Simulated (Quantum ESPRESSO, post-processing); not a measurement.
# 2H-WSe2, 1 layer: a series in the share of short-range exact exchange, part 3 of 3

Aim: how the results for 2H-WSe2, 1 layer change with the share of short-range exact exchange.

Quantum ESPRESSO 7.5; plane-wave DFT, PBE, SG15 norm-conserving pseudopotentials.

So far. Step 2 (Relaxing cell and ions of the reference):  The last row is no step: it is a fresh SCF in the final cell with a new plane-wave basis, +0 meV from the row before.

## (6) SCF with pw.x, 0.3

Level of this step: plane-wave DFT, screened hybrid with 0.3 exact exchange, SG15 norm-conserving pseudopotentials (Quantum ESPRESSO 7.5). input_dft overrides the functional of the files.

File m5.scf.in:

```
&control
  prefix = 'm5.scf'
  outdir = './out'
  pseudo_dir = './pseudo'
  calculation = 'scf'
  tprnfor = .true.
/
&system
  ibrav = 0
  nat = 3
  ntyp = 2
  ecutwfc = 60
  ecutrho = 240
  occupations = 'fixed'
  nbnd = 23
  input_dft = 'hse'
  exx_fraction = 0.3
  nqx1 = 3
  nqx2 = 3
  nqx3 = 1
  ecutfock = 60
/
&electrons
  conv_thr = 1e-08
  mixing_beta = 0.6
  electron_maxstep = 120
/
ATOMIC_SPECIES
  Se  78.9710  Se_ONCV_PBE-1.2.upf
  W   183.8400  W_ONCV_PBE-1.2.upf
CELL_PARAMETERS angstrom
  3.31815931000000 0.00000000000000 0.00000000000000
  -1.65907965500000 2.87361025600000 0.00000000000000
  0.00000000000000 0.00000000000000 18.74034793400000
ATOMIC_POSITIONS crystal
  Se  0.333333333300 0.666666666700 0.410331696300
  W   0.000000000000 0.000000000000 0.500000000000
  Se  0.333333333300 0.666666666700 0.589668303700
K_POINTS automatic
  9 9 1 0 0 0
```

Started as:

```bash
$ OMP_NUM_THREADS=1 mpirun -n 4 pw.x -nk 4 -in m5.scf.in > m5.scf.out
```

What it wrote:

```text
[banner, memory and clock lines left out]
Program PWSCF v.7.5 starts
[...]
Message from routine setup:
[...]
number of electrons       =        40.00
     number of Kohn-Sham states=           23
     kinetic-energy cutoff     =      60.0000  Ry
     charge density cutoff     =     240.0000  Ry
[...]
number of k points=    12
[...]
Dense  grid:    75907 G-vectors     FFT dimensions: (  32,  32, 180)
[...]
negative rho (up, down):  1.603E-04 0.000E+00
     Starting wfcs are random
[...]
negative rho (up, down):  1.332E-05 0.000E+00
[...]
estimated scf accuracy    <       0.12866460 Ry
[...]
negative rho (up, down):  9.732E-06 0.000E+00
[...]
estimated scf accuracy    <       0.50392174 Ry
[...]
negative rho (up, down):  3.611E-06 0.000E+00
[...]
estimated scf accuracy    <       0.03070010 Ry
[...]
negative rho (up, down):  5.228E-08 0.000E+00
[...]
estimated scf accuracy    <       0.00093406 Ry
[...]
estimated scf accuracy    <       0.00018694 Ry
[...]
estimated scf accuracy    <       0.00000910 Ry
[...]
estimated scf accuracy    <       0.00000548 Ry
[...]
estimated scf accuracy    <       0.00000038 Ry
[...]
estimated scf accuracy    <       0.00000009 Ry
[...]
highest occupied, lowest unoccupied level (ev):     1.4600    3.0257
!    total energy              =    -581.90581111 Ry
     estimated scf accuracy    <          9.5E-10 Ry
     convergence has been achieved in  10 iterations
[...]
estimated scf accuracy    <       0.03562945 Ry
[...]
estimated scf accuracy    <       0.16562015 Ry
[...]
estimated scf accuracy    <       0.00020706 Ry
[...]
estimated scf accuracy    <       0.00005247 Ry
[...]
estimated scf accuracy    <       0.00000340 Ry
[...]
estimated scf accuracy    <       0.00000040 Ry
[...]
highest occupied, lowest unoccupied level (ev):     0.7993    3.0189
!    total energy              =    -580.42874301 Ry
     estimated scf accuracy    <          7.6E-09 Ry
     convergence has been achieved in   7 iterations
[...]
estimated scf accuracy    <       0.00061371 Ry
[...]
estimated scf accuracy    <       0.00254631 Ry
[...]
estimated scf accuracy    <       0.00000791 Ry
[...]
estimated scf accuracy    <       0.00000080 Ry
[...]
estimated scf accuracy    <       0.00000003 Ry
[...]
highest occupied, lowest unoccupied level (ev):     0.7834    3.0353
!    total energy              =    -580.43069422 Ry
     estimated scf accuracy    <          3.8E-09 Ry
     convergence has been achieved in   6 iterations
[...]
estimated scf accuracy    <       0.00002297 Ry
[...]
estimated scf accuracy    <       0.00008469 Ry
[...]
estimated scf accuracy    <       0.00000063 Ry
[...]
estimated scf accuracy    <       0.00000003 Ry
[...]
highest occupied, lowest unoccupied level (ev):     0.7775    3.0389
!    total energy              =    -580.43077717 Ry
     estimated scf accuracy    <          9.6E-10 Ry
     convergence has been achieved in   5 iterations
[...]
estimated scf accuracy    <       0.00000112 Ry
[...]
estimated scf accuracy    <       0.00000374 Ry
[...]
estimated scf accuracy    <       0.00000005 Ry
[...]
highest occupied, lowest unoccupied level (ev):     0.7752    3.0406
!    total energy              =    -580.43078395 Ry
     estimated scf accuracy    <          1.6E-09 Ry
     convergence has been achieved in   4 iterations
[...]
estimated scf accuracy    <       0.00000005 Ry
[...]
estimated scf accuracy    <       0.00000011 Ry
[...]
highest occupied, lowest unoccupied level (ev):     0.7740    3.0411
!    total energy              =    -580.43078488 Ry
     estimated scf accuracy    <          5.8E-09 Ry
     convergence has been achieved in   3 iterations
[...]
estimated scf accuracy    <       0.00000005 Ry
[...]
estimated scf accuracy    <       0.00000025 Ry
[...]
highest occupied, lowest unoccupied level (ev):     0.7739    3.0417
!    total energy              =    -580.43078510 Ry
     estimated scf accuracy    <          1.1E-10 Ry
     convergence has been achieved in   3 iterations
[...]
highest occupied, lowest unoccupied level (ev):     0.7737    3.0418
!    total energy              =    -580.43078518 Ry
     estimated scf accuracy    <          6.1E-10 Ry
     convergence has been achieved in   1 iterations
[...]
highest occupied, lowest unoccupied level (ev):     0.7735    3.0418
!    total energy              =    -580.43078521 Ry
     estimated scf accuracy    <          4.3E-10 Ry
     convergence has been achieved in   1 iterations
[...]
highest occupied, lowest unoccupied level (ev):     0.7734    3.0417
!    total energy              =    -580.43078522 Ry
     estimated scf accuracy    <          2.2E-09 Ry
     convergence has been achieved in   1 iterations
[...]
!!   total energy              =    -580.43078523 Ry
[...]
Total force =     0.055058     Total SCF correction =     0.000075
[...]
```

Run time: 3.4 min. Hardware: 4 MPI ranks of Arm Neoverse V1, shared host; peak memory 3.6 GiB.

This step gave:

* free energy: -7897.1631 eV
* valence top, on the run's zero: 0.7734 eV
* conduction bottom, on the run's zero: 3.042 eV
* gap by band count: 2.268 eV

## (7) SCF with pw.x, 0.4

Level of this step: plane-wave DFT, screened hybrid with 0.4 exact exchange, SG15 norm-conserving pseudopotentials (Quantum ESPRESSO 7.5). input_dft overrides the functional of the files.

m6.scf.in, as its differences from the input of step 6:

```diff
@@ -1,3 +1,3 @@
 &control
-  prefix = 'm5.scf'
+  prefix = 'm6.scf'
   outdir = './out'
@@ -16,3 +16,3 @@
   input_dft = 'hse'
-  exx_fraction = 0.3
+  exx_fraction = 0.4
   nqx1 = 3
```

Started as:

```bash
$ OMP_NUM_THREADS=1 mpirun -n 4 pw.x -nk 4 -in m6.scf.in > m6.scf.out
```

What it wrote:

```text
[banner, memory and clock lines left out]
Program PWSCF v.7.5 starts
[...]
Message from routine setup:
[...]
number of electrons       =        40.00
     number of Kohn-Sham states=           23
     kinetic-energy cutoff     =      60.0000  Ry
     charge density cutoff     =     240.0000  Ry
[...]
number of k points=    12
[...]
Dense  grid:    75907 G-vectors     FFT dimensions: (  32,  32, 180)
[...]
negative rho (up, down):  1.603E-04 0.000E+00
     Starting wfcs are random
[...]
negative rho (up, down):  1.332E-05 0.000E+00
[...]
estimated scf accuracy    <       0.12866460 Ry
[...]
negative rho (up, down):  9.732E-06 0.000E+00
[...]
estimated scf accuracy    <       0.50392174 Ry
[...]
negative rho (up, down):  3.611E-06 0.000E+00
[...]
estimated scf accuracy    <       0.03070010 Ry
[...]
negative rho (up, down):  5.228E-08 0.000E+00
[...]
estimated scf accuracy    <       0.00093406 Ry
[...]
estimated scf accuracy    <       0.00018694 Ry
[...]
estimated scf accuracy    <       0.00000910 Ry
[...]
estimated scf accuracy    <       0.00000548 Ry
[...]
estimated scf accuracy    <       0.00000038 Ry
[...]
estimated scf accuracy    <       0.00000009 Ry
[...]
highest occupied, lowest unoccupied level (ev):     1.4600    3.0257
!    total energy              =    -581.90581111 Ry
     estimated scf accuracy    <          9.5E-10 Ry
     convergence has been achieved in  10 iterations
[...]
estimated scf accuracy    <       0.05619618 Ry
[...]
estimated scf accuracy    <       0.22815819 Ry
[...]
estimated scf accuracy    <       0.00000007 Ry
[...]
highest occupied, lowest unoccupied level (ev):     0.5190    3.0495
!    total energy              =    -579.94595471 Ry
     estimated scf accuracy    <          4.6E-10 Ry
     convergence has been achieved in   3 iterations
[...]
highest occupied, lowest unoccupied level (ev):     0.5182    3.0493
!    total energy              =    -579.94595489 Ry
     estimated scf accuracy    <          9.7E-09 Ry
     convergence has been achieved in   1 iterations
[...]
estimated scf accuracy    <       0.00000012 Ry
[...]
estimated scf accuracy    <       0.00000053 Ry
[...]
highest occupied, lowest unoccupied level (ev):     0.5180    3.0497
!    total energy              =    -579.94595497 Ry
     estimated scf accuracy    <          2.1E-10 Ry
     convergence has been achieved in   3 iterations
[...]
highest occupied, lowest unoccupied level (ev):     0.5180    3.0500
!    total energy              =    -579.94595502 Ry
     estimated scf accuracy    <          6.3E-09 Ry
     convergence has been achieved in   1 iterations
[...]
estimated scf accuracy    <       0.00000009 Ry
[...]
estimated scf accuracy    <       0.00000042 Ry
[...]
highest occupied, lowest unoccupied level (ev):     0.5176    3.0497
!    total energy              =    -579.94595504 Ry
     estimated scf accuracy    <          1.8E-10 Ry
     convergence has been achieved in   3 iterations
[...]
!!   total energy              =    -579.94595505 Ry
[...]
Total force =     0.074415     Total SCF correction =     0.000027
[...]
```

It took 4.1 min on 4 MPI ranks; peak memory 3.6 GiB.

This step gave:

- free energy: -7890.5667 eV
- valence top, on the run's zero: 0.5176 eV
- conduction bottom, on the run's zero: 3.050 eV
- gap by band count: 2.532 eV

## (8) The series side by side

The series in one table:

```csv
"the share of short-range exact exchange (0.25 is HSE06, 0 is PBE)",gap on the mesh (eV),vacuum level over the valence top (eV)
0,1.566,5.082
0.1,1.79,5.283
0.15,1.905,5.386
0.2,2.023,5.492
0.25,2.144,5.601
0.3,2.268,5.712
0.4,2.532,5.948
```

## (9) By hand

A line through all members has gap = 1.550 + 2.410 α eV and misses single members by up to 0.018 eV; a gap of 2.07 eV, 0.5 above the first member's, would need α = (2.07 − 1.550)/2.410 = 0.22.

## (10) What came out

- gap at a share of 0.25 (HSE06): 2.14 eV
- gap on the mesh, at 0 and at 0.4: 1.57, 2.53 eV
- vacuum level over the valence top, at 0 and at 0.4: 5.08, 5.95 eV

What this shows: The series holds 7 members; gap at a share of 0.25 (HSE06): 2.14 eV. From 0 to 0.4 the gap on the mesh rises from 1.57 to 2.53 eV. From 0 to 0.4 the vacuum level over the valence top rises from 5.08 to 5.95 eV. The valence top sinks by 2.16 eV and the gap opens by 2.41 eV per unit share, so the valence top carries 90 % of the opening. Gaps are those of the mesh; no spin-orbit coupling; the q mesh was not tested; the geometry stays that of PBE.

[Logs are printed without paths, hosts, clocks, repeated set-up lines and the standing remarks that a program may print on its own settings, such as how far it seeks lower states.]

[Hosts, paths, dates, database ids (printed as entryN), source tags and the programs' standing remarks are cut or masked in the printed files.]

[Maps of the electrostatic potential energy from the unnamed code leave out the sawtooth potential of an applied field or a dipole correction, so their vacuum need not be flat; planar profiles and work functions include it.]
